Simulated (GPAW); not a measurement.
Records of electronic-structure calculations. Some values are withheld and marked by numbers in brackets.

**2H-TiCl2 monolayer in an electric field**

The cell holds 3 atoms: 2 Cl and 1 Ti. Cell: a = 3.272 Å, b = 3.272 Å, c = 21.172 Å, α = 90.0°, β = 90.0°, γ = 120.0°. Vacuum lies along c.

```xyz
3
Lattice="3.2724 0.0000 0.0000 -1.6362 2.8340 0.0000 0.0000 0.0000 21.1723" Properties=species:S:1:pos:R:3
Cl    0.0000    1.8893    9.0000
Ti    0.0000    0.0000   10.5861
Cl    0.0000    1.8893   12.1723
```

```yaml
method: GPAW, PAW setups; slab in vacuum (and 2 further levels or steps)
program: GPAW 26.7.0
settings_of_one_run: mode pw, cutoff 400 eV, PBE, k mesh (9, 9), fermi-dirac smearing, smearing width 0.05 eV, nbands 160, dipole on, probe 6.8 Å, vac 9 Å
cost: 10 runs, 13 min in all on 1 thread of Arm Neoverse V1, shared host (the runs of this entry)
notes: This run has no spin polarisation, although Ti can carry a moment. The layer’s cell and atoms come from the relaxation; spin-orbit coupling and temperature are left out.
work_function_upper_and_lower_face_fermi_level_placed_in_the_gap_by_the_smearing: 3.836 and 3.828 eV
ionisation_energy_from_the_upper_face_highest_filled_level_on_the_mesh: 4.25 eV
electron_affinity_from_the_upper_face_lowest_empty_kohn_sham_level_on_the_mesh: 3.33 eV
dipole_along_the_normal: -4.1e-4 e Å
induced_dipole_per_field: [1]
out_of_plane_polarisability_per_area_alpha_eps_0_a: 4.62 Å
```

**Question.** What are the withheld values?

[1] induced dipole per field (2H-TiCl2 monolayer): 0.237 e Å per V/Å. The field induces 0.237 e Å per V/Å, a polarisable thickness α/(ε0 A) of 4.62 Å beside 3.17 Å between the outermost nuclei. A perfect conductor would give the distance between its two image planes; a dielectric of thickness t gives t(1 - 1/ε).

[Logs are printed without paths, hosts, clocks, repeated set-up lines and the standing remarks that a program may print on its own settings, such as how far it seeks lower states.]

[Hosts, paths, dates, database ids (printed as entryN), source tags and the programs' standing remarks are cut or masked in the printed files.]
